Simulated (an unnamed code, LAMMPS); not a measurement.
## A ladder of settings on rapidly quenched Cu31Zr69 (at. %) (61 atoms)

Aim: see how far forces, energy and pressure of rapidly quenched Cu31Zr69 (at. %) (61 atoms) move when the settings change, and what each change costs. A setting counts as converged where the r.m.s. difference of forces stays under 1 % of the r.m.s. force.

Main program and level: unnamed code; Kohn-Sham DFT, PBE, PAW (set soft_2), plane waves.

This is a report of a sequence of runs, with most program output left out.

## (1) The starting structure

The cell holds 61 atoms: 19 Cu and 42 Zr. Cell: a = 10.768 Å, b = 10.768 Å, c = 10.768 Å, α = 90.0°, β = 90.0°, γ = 90.0°. 61 atoms (19 Cu, 42 Zr) placed at random at 6.29 g/cm³, melted at 2200 K for 10 ps at fixed volume with the Finnis-Sinclair Cu-Zr potential (Mendelev, file CuZr_mm.eam.fs of the LAMMPS distribution). Quenched from 2200 K to 300 K at 3 K/ps and zero pressure, held 5 ps, then minimised at fixed cell.

Before any run, some limits are plain. The quench rate of 3 K/ps is orders of magnitude faster than experiment, which tends to freeze in extra defects. The starting topology of bonds comes from the classical model, and needn't be the one that DFT or experiment would give. The electron count is odd and the run has no spin polarisation.

## (2) How the cell was made

A classical potential makes the cell.

This step: classical MD, Finnis-Sinclair Cu-Zr potential (Mendelev, file CuZr_mm.eam.fs of the LAMMPS distribution) (LAMMPS 22 Jul 2025 - Update 4).

in.lmp reads:

```
# melt-quench of Cu19Zr42
units metal
atom_style atomic
boundary p p p
region box block 0 10.9979 0 10.9979 0 10.9979
create_box 2 box
mass 1 63.5460   # Cu
mass 2 91.2240   # Zr
create_atoms 1 random 19 96329 NULL overlap 2.01 maxtry 2000
create_atoms 2 random 42 96336 NULL overlap 2.01 maxtry 2000
pair_style eam/fs
pair_coeff * * CuZr_mm.eam.fs Cu Zr
neigh_modify delay 0 every 1 check yes
thermo_style custom step time temp pe press density
thermo_modify norm yes
timestep 0.002
thermo 100
min_style cg
minimize 1e-4 1e-4 200 2000
reset_timestep 0
velocity all create 2200 96330 mom yes dist gaussian
fix lim all nve/limit 0.05
fix lan all langevin 2200 2200 0.2 96331 zero yes
thermo 500
run 1000 post no
unfix lim
unfix lan
thermo 833
fix md all nvt temp 2200 2200 0.2
run 5000 post no
unfix md
thermo 31666
fix md all npt temp 2200 300 0.2 iso 0 0 2
run 316667 post no
unfix md
thermo 1250
fix md all npt temp 300 300 0.2 iso 0 0 2
run 2500 post no
unfix md
thermo 100
min_style cg
minimize 0 1e-3 2000 20000
write_dump all custom glass.dump id type xs ys zs modify sort id
```

Command:

```console
> lmp -in in.lmp -log none -nocite
```

## (3) Plane-wave single point

The first run fixes the reference, at a cutoff of 420 eV.

input.yaml reads:

```yaml
crystal:
  lattice:
    - [10.76789, 0.0, 0.0]
    - [0.0, 10.76789, 0.0]
    - [0.0, 0.0, 10.76789]
  atoms:
    - { symbol: Cu, position: [0.62319, 0.00258, 0.01358] }
    - { symbol: Cu, position: [0.98715, 0.85697, 0.30975] }
    - { symbol: Cu, position: [0.32076, 0.1572, 0.33964] }
    - { symbol: Cu, position: [0.32094, 0.68556, 0.20823] }
    - { symbol: Cu, position: [0.00161, 0.52867, 0.54142] }
    - { symbol: Cu, position: [0.33022, 0.42082, 0.84489] }
    - { symbol: Cu, position: [0.85822, 0.75712, 0.13071] }
    - { symbol: Cu, position: [0.33133, 0.80026, 0.62356] }
[... 49 atom lines left out ...]
    - { symbol: Zr, position: [0.25165, 0.59781, 0.47023] }
    - { symbol: Zr, position: [0.51421, 0.45987, 0.01472] }
    - { symbol: Zr, position: [0.19692, 0.52769, 0.04237] }
    - { symbol: Zr, position: [0.0449, 0.6043, 0.27896] }
kpoints:
  mp_grid: { grid: [2, 2, 2] }
hamiltonian:
  xc: pbe
scf:
  occupations: { method: cold, width: 0.15 }
output:
  forces: true
  stress: true
  populations: true
  dos:
    method: { smearing: { sigma: 0.15 } }
    de: 0.1
    projected: { site_lists: { Cu: [Cu], Zr: [Zr] } }
  eigenvalues: true
  write_density: true
  write_potential: true
  volumetric_format: npy
  elf: true
```

Command:

```console
> dft run input.yaml --threads 8 --pin off --max-ram 15872MiB --backend cpu --events-out ev --progress --plain --runs-dir out
```

Wall time 10 min (8 threads of Arm Neoverse N1, shared host); peak memory 12 GiB.

The program notes that it cut back its work space to fit the memory limit.

Numbers from this run:

| Item | Value |
| --- | --- |
| free energy | -301598.2886 eV |
| free energy per atom | -4944.2342 eV/atom |
| SCF cycles | 10 |
| pressure | -3.37 GPa |
| r.m.s. force component | 0.2268 eV/Å |
| longest force | 0.8227 eV/Å |
| Fermi energy | 13.77 eV |
| levels partly filled by over 2 per cent | 93 |
| spilling of the projection | 0.007665 |

The r.m.s. force component of 0.23 eV/Å and the pressure of -3.4 GPa set the scale for the differences below.

## (4) Functional r2SCAN (500 eV)

The meta-GGA r2SCAN uses the kinetic energy density as well as the density and its gradient. Besides, the cutoff goes from 420 to 500 eV.

This step: Kohn-Sham DFT, r2SCAN, PAW (set soft_2), plane waves (unnamed code).

input.yaml, the sections that differ from step 3:

```yaml
hamiltonian:
  xc: r2scan
output:
  forces: true
  stress: true
  populations: true
  dos:
    method: { smearing: { sigma: 0.08 } }
    de: 0.1
    projected: { site_lists: { Cu: [Cu], Zr: [Zr] } }
  eigenvalues: true
# crystal, kpoints, scf: as in step 3
```

Run time: 14 min. Hardware: 8 threads; peak memory 12 GiB.

Forces differ from the reference by 55 meV/Å r.m.s., 24 % of their size; the pressure by -1.0 GPa.

## (5) Cutoff 250 eV

The basis is cut, and this run measures the price in accuracy. It goes from 420 to 250 eV.

This step: Kohn-Sham DFT, PBE, PAW (set soft_2), plane waves (unnamed code).

input.yaml, the sections that differ from step 4:

```yaml
hamiltonian:
  xc: pbe
output:
  forces: true
  stress: true
  populations: intrinsic
  dos:
    method: { smearing: { sigma: 0.1 } }
    de: 0.1
    projected: { site_lists: { Cu: [Cu], Zr: [Zr] } }
  eigenvalues: true
basis:
  ecutwfc: "250 eV"
# crystal, kpoints, scf: as in step 4
```

Run time: 3.3 min. Hardware: 8 threads; peak memory 10 GiB; 18 min of CPU time.

The program notes that the cutoff lies under the one recommended for these potentials.

Forces differ from the reference by 67 meV/Å r.m.s., 30 % of their size, far over a tolerance of 1 %; the energy by +888 meV/atom and the pressure by +0.73 GPa. The setting is coarser than the default on purpose.

## (6) Support functions low

With localised support functions most steps grow linearly with size, though the diagonalisation grows faster unless the density matrix is cut; this run measures error and cost at this size. The level low gives here a grid of 48×48×48 points and a radius of 4.09 Å.

This step: Kohn-Sham DFT, PBE, PAW (set soft_2), localised support functions (low) (unnamed code).

input.yaml, the sections that differ from step 5:

```yaml
scf:
  occupations: { method: cold, width: 0.15 }
  eigensolver: { kind: { support_functions: { accuracy: low } } }
  max_iter: 150
output:
  forces: true
  stress: true
  eigenvalues: true
# crystal, kpoints, hamiltonian: as in step 5
# basis: removed
```

The job ended after 9.8 min (8 threads; peak memory 3 GiB).

The program notes that the band table was not solved further than the SCF left it and it switched symmetry off.

Keys that differ from the reference: support_functions.accuracy = "low" and scf.max_iter = 150.

Forces differ from the reference by 0.86 meV/Å r.m.s., 0.38 % of their size, within a tolerance of 1 %; the energy by -1.0 meV/atom.

## (7) Functional revPBE

This functional strengthens the gradient correction of exchange, which tends to weaken binding against PBE.

This step: Kohn-Sham DFT, revPBE, PAW (set soft_2), plane waves (unnamed code).

input.yaml, the sections that differ from step 6:

```yaml
hamiltonian:
  xc: revpbe
scf:
  occupations: { method: cold, width: 0.15 }
output:
  forces: true
  stress: true
  populations: true
  dos:
    method: { smearing: { sigma: 0.15 } }
    de: 0.1
    projected: { site_lists: { Cu: [Cu], Zr: [Zr] } }
  eigenvalues: true
# crystal, kpoints: as in step 6
```

Run time: 6.3 min. Hardware: 8 threads; peak memory 12 GiB.

Forces differ from the reference by 12 meV/Å r.m.s., 5.3 % of their size; the pressure by +1.8 GPa.

## (8) Dispersion D3(BJ)+ATM

Semilocal functionals miss long-range dispersion, so a term for it is added. Such a term doesn't depend on the density, so the levels stay.

This step: Kohn-Sham DFT, PBE+D3(BJ) with three-body term, PAW (set soft_2), plane waves (unnamed code).

Changes to input.yaml since step 7:

```diff
@@ -10,3 +10,4 @@
 hamiltonian:
-  xc: revpbe
+  xc: pbe
+  dispersion: d3bjatm
 scf:
```

It took 7.6 min on 8 threads; peak memory 12 GiB; 38 min of CPU time.

Forces differ from the reference by 5 meV/Å r.m.s., 2.2 % of their size; the pressure by -3.5 GPa.

## (9) Γ point alone

Γ alone is the cheapest sampling; it is sound only if the cell is large enough.

This step: Kohn-Sham DFT, PBE, PAW (set soft_2), plane waves (unnamed code).

Changes to input.yaml since step 8:

```diff
@@ -8,6 +8,5 @@
 kpoints:
-  mp_grid: { grid: [2, 2, 2] }
+  mp_grid: { grid: [1, 1, 1] }
 hamiltonian:
   xc: pbe
-  dispersion: d3bjatm
 scf:
```

Run time: 27 s. Hardware: 8 threads; peak memory 2 GiB; 3.4 min of CPU time.

Forces differ from the reference by 117 meV/Å r.m.s., 52 % of their size, far over a tolerance of 1 %; the energy by -0.34 meV/atom and the pressure by -0.072 GPa. The setting is coarser than the default on purpose.

## (10) Cost against change

Differences are against the plane-wave reference (Kohn-Sham DFT, PBE, PAW (set soft_2), plane waves), whose r.m.s. force component is 0.227 eV/Å. Energies are set beside the reference only for runs with its functional, potentials and electron count. The program adds a Pulay correction for the finite basis to its stress, so pressure follows the cutoff otherwise than in a code without one. Times are for 8 threads of Arm Neoverse N1, shared host. The reference's time includes the DOS, ELF and grids, which some other runs skip.

| run | Δ force, r.m.s. (meV/Å) | share of r.m.s. force (%) | Δ energy (meV/atom) | Δ pressure (GPa) | cycles | time | host memory (GiB) |
| --- | --- | --- | --- | --- | --- | --- | --- |
| reference | - | - | - | - | 10 | 10 min | 12 |
| functional r2SCAN (500 eV) | 55.0 | 24.3 | - | -1.04 | 16 | 14 min | 12 |
| cutoff 250 eV | 67.3 | 29.7 | 888 | 0.726 | 10 | 3.3 min | 10 |
| support functions low | 0.863 | 0.381 | -1.05 | 0.0179 | 27 | 9.8 min | 3.0 |
| functional revPBE | 12.0 | 5.31 | - | 1.83 | 10 | 6.3 min | 12 |
| dispersion D3(BJ)+ATM | 5 | 2.21 | - | -3.47 | 10 | 7.6 min | 12 |
| Γ point alone | 117 | 51.6 | -0.344 | -0.0716 | 10 | 27 s | 2.0 |

## (11) The reference in detail

With the settings judged, the reference run is read for its physics.

Neighbours are counted within 3.73 Å (Zr-Zr), 3.73 Å (Zr-Cu), 3.46 Å (Cu-Cu), cutoffs set anew for this text.

Length of the force by element and coordination:

| element | coordination | atoms | mean length of the force (eV/Å) | spread | least | most |
| --- | --- | --- | --- | --- | --- | --- |
| Cu | all | 19 | 0.22 | 0.0735 | 0.116 | 0.384 |
| Cu | 9 | 2 | 0.243 | 0.0168 | 0.227 | 0.260 |
| Cu | 10 | 11 | 0.232 | 0.0831 | 0.119 | 0.384 |
| Cu | 11 | 3 | 0.146 | 0.021 | 0.116 | 0.163 |
| Cu | 12 | 2 | 0.208 | 0.0022 | 0.206 | 0.211 |
| Cu | 13 | 1 | 0.293 | 0 | 0.293 | 0.293 |
| Zr | all | 42 | 0.410 | 0.177 | 0.0849 | 0.823 |
| Zr | 11 | 2 | 0.427 | 0.0902 | 0.337 | 0.517 |
| Zr | 12 | 12 | 0.455 | 0.174 | 0.115 | 0.803 |
| Zr | 13 | 17 | 0.445 | 0.176 | 0.242 | 0.823 |
| Zr | 14 | 10 | 0.310 | 0.156 | 0.0849 | 0.597 |
| Zr | 15 | 1 | 0.248 | 0 | 0.248 | 0.248 |

States in the cell by windows of 1 eV, zero at the Fermi level; the larger projections on atomic orbitals stand beside the total:

| from (eV) | to (eV) | total | Zr d | Cu d | Zr s | Cu s |
| --- | --- | --- | --- | --- | --- | --- |
| -14 | -7 | 0.0 | 0.0 | 0.0 | 0.0 | 0.0 |
| -7 | -6 | 1.3 | 0.0 | 0.0 | 0.8 | 0.5 |
| -6 | -5 | 6.9 | 0.5 | 0.2 | 3.5 | 2.7 |
| -5 | -4 | 18.5 | 3.6 | 3.0 | 5.6 | 5.9 |
| -4 | -3 | 146.3 | 17.9 | 116.5 | 7.0 | 4.0 |
| -3 | -2 | 77.1 | 14.2 | 52.6 | 7.3 | 2.1 |
| -2 | -1 | 49.5 | 34.4 | 5.8 | 6.2 | 1.0 |
| -1 | 0 | 75.3 | 60.7 | 4.7 | 4.2 | 1.2 |
| 0 | 1 | 71.1 | 58.5 | 2.8 | 3.2 | 1.1 |

Between -26 and -14 eV lie 1 more states.

The stored curve holds about 376 of the 865 electrons; the rest, give or take the few that broadening carries across the Fermi level, lie in deeper levels below its range.

The levels nearest the highest filled one (over half full), pooled over k-points and spins:

| level less the highest filled one (eV) | occupation |
| --- | --- |
| -0.0181 | 1.21 |
| -0.0138 | 1.16 |
| -0.0085 | 1.11 |
| -0.007 | 1.09 |
| -2.0e-4 | 1.03 |
| 0 | 1.02 |
| 0.005 | 0.976 |
| 0.0055 | 0.971 |
| 0.0089 | 0.939 |
| 0.0124 | 0.905 |
| 0.0154 | 0.876 |
| 0.0202 | 0.831 |

ELF in the ac plane at fractional y = 0.183, with atoms of Cu and Zr within 0.2 Å of it. It is the smooth field of the valence electrons, not physical close to the nuclei.

Ten even steps from '_' (0.12) to '@' (0.81), each cell a mean:
```
..__..------::......--::..++@@**....::__::##@@%%--__::::....
::::------::........--::..--##==....::__..++##++..__--==--::
::----::____--++++::..::..........::==::......____::----::::
____::..__==@@%%%%%%::..::::..::::--====--::::::----..____..
==......__##%%::--@@==__::--::........::::::--====::__::++**
**::..::__==%%%%%%%%..__--==::__________....::--==::..++%%@@
--..::==::__--++++::__::====::____..........::--==::__--**##
__..--====::....::--==++++==--::::--------::--====--..__....
::::--::::::--++****++--::::--==++++++========++++==--::....
--::..______..==****--......::==++--........--==++==--::::--
::::__________::++++::..____..--::..--++==..__::==::..____..
..::..________::====--..____....__==%%%%@@##::..--....==--..
..----..__..::--====----::::::....##%%..==@@==..::..::####::
..++++==------::........::--==..__==%%##%%##::..--....::::..
==++++++====--....::::____::==::____--++++::__::--::......::
--::..::::==::..::**++..__::::..______::----::..____..::--==
..______..----....----......__..::....==##**::..::::..__::::
__......__::--::........::..==%%@@%%==..====..--####==____..
__________::::::::::----::..##%%==##%%::::--..--####--__....
....____..__________::==::..##@@**%%%%::::==::..::::__..::--
..::::::..__..====::__::--..::**##**::..==**==::____..::::::
....::--..__++%%%%++..::==--......____::----::....----....::
##::..::..__--##**--__::--::....::::::..____..____::::..--%%
**..__::::....::..__..::....::....::::____==**++....::..::##
```
Columns run along a (10.8 Å), rows up along c (10.8 Å). Atoms in or near the plane, at fractional coordinates: Cu at (0.99, 0.04), Cu at (0.92, 0.48), Cu at (0.48, 0.96), Zr at (0.65, 0.47), Zr at (0.54, 0.21), Zr at (0.25, 0.80).

Electrostatic potential energy in the ac plane at fractional y = 0.183, with atoms of Cu and Zr within 0.2 Å of it. With pseudopotentials it is smooth inside the atoms' cores, unlike the true potential.

Ten even steps from '0' (-43 eV) to '9' (16 eV), each cell a mean:
```
579999999999500048997424689975
999999988999610159998645799999
999998755789865689999888999999
899986200379999999999999999988
689984000169999999999999998755
579986200379999999999999998632
689998756799999999999999998754
899999999999999999999999999888
999999999999999999999999999999
999989999999999999999999999999
999888999999999998756799998778
899888999999999986200379984114
899999999999999984000169972002
999999999889999986200379985225
999999985336999998656789999889
999999972003899999889999999999
988899984125898777899998778999
887899998778986313689986446899
988899999999984000379986556899
999999988999984000379998778999
999998766789997534789999999999
479998643689999888999999999863
038998654689998899999888999720
038999877899843479998656799720
```
Columns run along a (10.8 Å; values clipped at the 3rd and 97th percentile), rows up along c (10.8 Å). Atoms in or near the plane, at fractional coordinates: Cu at (0.99, 0.04), Cu at (0.92, 0.48), Cu at (0.48, 0.96), Zr at (0.65, 0.47), Zr at (0.54, 0.21), Zr at (0.25, 0.80).

Within 0.4 eV of the Fermi level the largest share is Zr d (87 % of the projected weight).

## (12) Distances and neighbours

Bonds and neighbours are counted at the geometry of the runs.

Density 6.70 g/cm³, 20.47 Å³ an atom.

g(r), total and by pair (bins of 0.2 Å):

| r (Å) | total | Zr-Zr | Zr-Cu | Cu-Cu |
| --- | --- | --- | --- | --- |
| 2.40 | 0.13 | 0.00 | 0.00 | 1.39 |
| 2.60 | 0.58 | 0.00 | 1.07 | 1.22 |
| 2.80 | 2.45 | 0.20 | 5.33 | 0.67 |
| 3.00 | 3.00 | 2.62 | 4.04 | 0.31 |
| 3.20 | 2.29 | 3.34 | 1.46 | 0.80 |
| 3.40 | 1.47 | 2.79 | 0.27 | 0.23 |
| 3.60 | 0.50 | 0.84 | 0.20 | 0.20 |
| 3.80 | 0.35 | 0.27 | 0.38 | 0.56 |
| 4.00 | 0.30 | 0.18 | 0.31 | 0.86 |
| 4.20 | 0.48 | 0.54 | 0.31 | 0.93 |
| 4.40 | 0.73 | 0.69 | 0.48 | 2.00 |
| 4.60 | 0.69 | 0.59 | 0.52 | 1.94 |
| 4.80 | 0.92 | 0.71 | 0.94 | 1.92 |
| 5.00 | 1.17 | 0.90 | 1.43 | 1.33 |
| 5.20 | 1.29 | 1.42 | 1.19 | 1.02 |

Bonds by pair of elements; cutoffs follow the first minimum of g(r), held within bounds set by covalent radii, and pairs that aren't listed don't count as bonded (cutoffs were set anew for this text, so counts can differ from the run's own analysis):

| pair A-B | cutoff (Å) | bonds | mean length (Å) | spread (Å) | shortest (Å) | B about A | A about B |
| --- | --- | --- | --- | --- | --- | --- | --- |
| Zr-Zr | 3.73 | 185 | 3.27 | 0.184 | 2.88 | 8.81 | 8.81 |
| Zr-Cu | 3.73 | 172 | 2.96 | 0.207 | 2.59 | 4.09 | 9.05 |
| Cu-Cu | 3.46 | 13 | 2.84 | 0.331 | 2.42 | 1.37 | 1.37 |

How many atoms have how many bonded neighbours:

| element | mean | 9 | 10 | 11 | 12 | 13 | 14 | 15 |
| --- | --- | --- | --- | --- | --- | --- | --- | --- |
| Cu | 10.4 | 2 | 11 | 3 | 2 | 1 | 0 | 0 |
| Zr | 12.9 | 0 | 0 | 2 | 12 | 17 | 10 | 1 |

With the cutoffs above, 58 % of Cu atoms have 10 and 40 % of Zr atoms have 13 bonded neighbours.

A closer look about Cu8, which has 12 bonded neighbours where the commonest count for Cu is 10: 13 atoms, nearest first, numbered in the order of the input, with positions taken from that point.

| atom | x | y | z | distance (Å) | bonds | Fx | Fy | Fz (eV/Å) |
| --- | --- | --- | --- | --- | --- | --- | --- | --- |
| Cu8 | 0.00 | 0.00 | 0.00 | 0.00 | 12 | -0.11 | 0.02 | 0.18 |
| Zr39 | -2.00 | 0.85 | 1.81 | 2.83 | 13 | -0.19 | 0.16 | 0.06 |
| Zr58 | -0.86 | -2.18 | -1.65 | 2.87 | 12 | 0.10 | -0.31 | 0.01 |
| Zr55 | -0.70 | 0.90 | -2.71 | 2.94 | 13 | -0.10 | -0.45 | -0.29 |
| Zr26 | 1.69 | -2.24 | 0.95 | 2.97 | 14 | -0.04 | 0.05 | -0.09 |
| Zr29 | 2.95 | 0.50 | -0.28 | 3.00 | 12 | -0.20 | 0.21 | 0.53 |
| Zr44 | 0.99 | 1.70 | 2.30 | 3.03 | 12 | 0.49 | -0.43 | -0.23 |
| Zr25 | 0.96 | 2.81 | -0.58 | 3.03 | 12 | -0.14 | 0.07 | 0.27 |
| Zr20 | -1.68 | -2.36 | 1.18 | 3.13 | 13 | -0.37 | -0.10 | -0.12 |
| Zr45 | 1.76 | -1.16 | -2.31 | 3.13 | 12 | 0.24 | 0.15 | -0.27 |
| Zr35 | -3.08 | -0.18 | -0.84 | 3.20 | 13 | 0.13 | -0.18 | -0.11 |
| Zr24 | 0.34 | -0.97 | 3.35 | 3.50 | 13 | 0.58 | 0.35 | 0.13 |
| Zr57 | -2.02 | 2.98 | -0.83 | 3.69 | 14 | 0.05 | 0.08 | 0.29 |

The column of bonds counts only the pairs Zr-Zr within 3.73 Å, Zr-Cu within 3.73 Å, Cu-Cu within 3.46 Å; other neighbours, such as metal atoms beside each other in a compound, aren't counted, and periodic images can show an atom twice.

## (13) What came out

| Property | Result |
| --- | --- |
| free energy per atom | -4944.2342 eV/atom |
| pressure | -3.37 GPa |
| r.m.s. force component | 0.2268 eV/Å |
| wall time of the 7 DFT runs | 52 min |

No finished run tests a higher cutoff or a denser k-mesh on its own, so convergence there is open, and in a cell without a clear gap sampling can be the largest error. Of the numerical variants, support functions low (0.38 %) stays within 1 % of the reference; cutoff 250 eV (30 %) and Γ point alone (52 %) lie over 1 %. Among the changes of functional, dispersion, potentials or spin set against this reference, functional r2SCAN (500 eV) moves the forces most, by 55 meV/Å r.m.s. (24 %). Differences between support functions and plane waves include what basis error the plane-wave run still has.

93 levels are partly filled, by over 2 % (on the run's k-points), as in a metal. With the cutoffs above, 58 % of Cu atoms have 10 and 40 % of Zr atoms have 13 bonded neighbours.

Caveats: The geometry was minimised with a classical potential after classical dynamics and isn't relaxed at this level: its force components are 0.23 eV/Å r.m.s. The pressure of -3.4 GPa belongs to a cell and atoms that aren't relaxed at this level.

[Logs are printed without paths, hosts, clocks, repeated set-up lines and the standing remarks that a program may print on its own settings, such as how far it seeks lower states.]

[Hosts, paths, dates, database ids (printed as entryN), source tags and the programs' standing remarks are cut or masked in the printed files.]
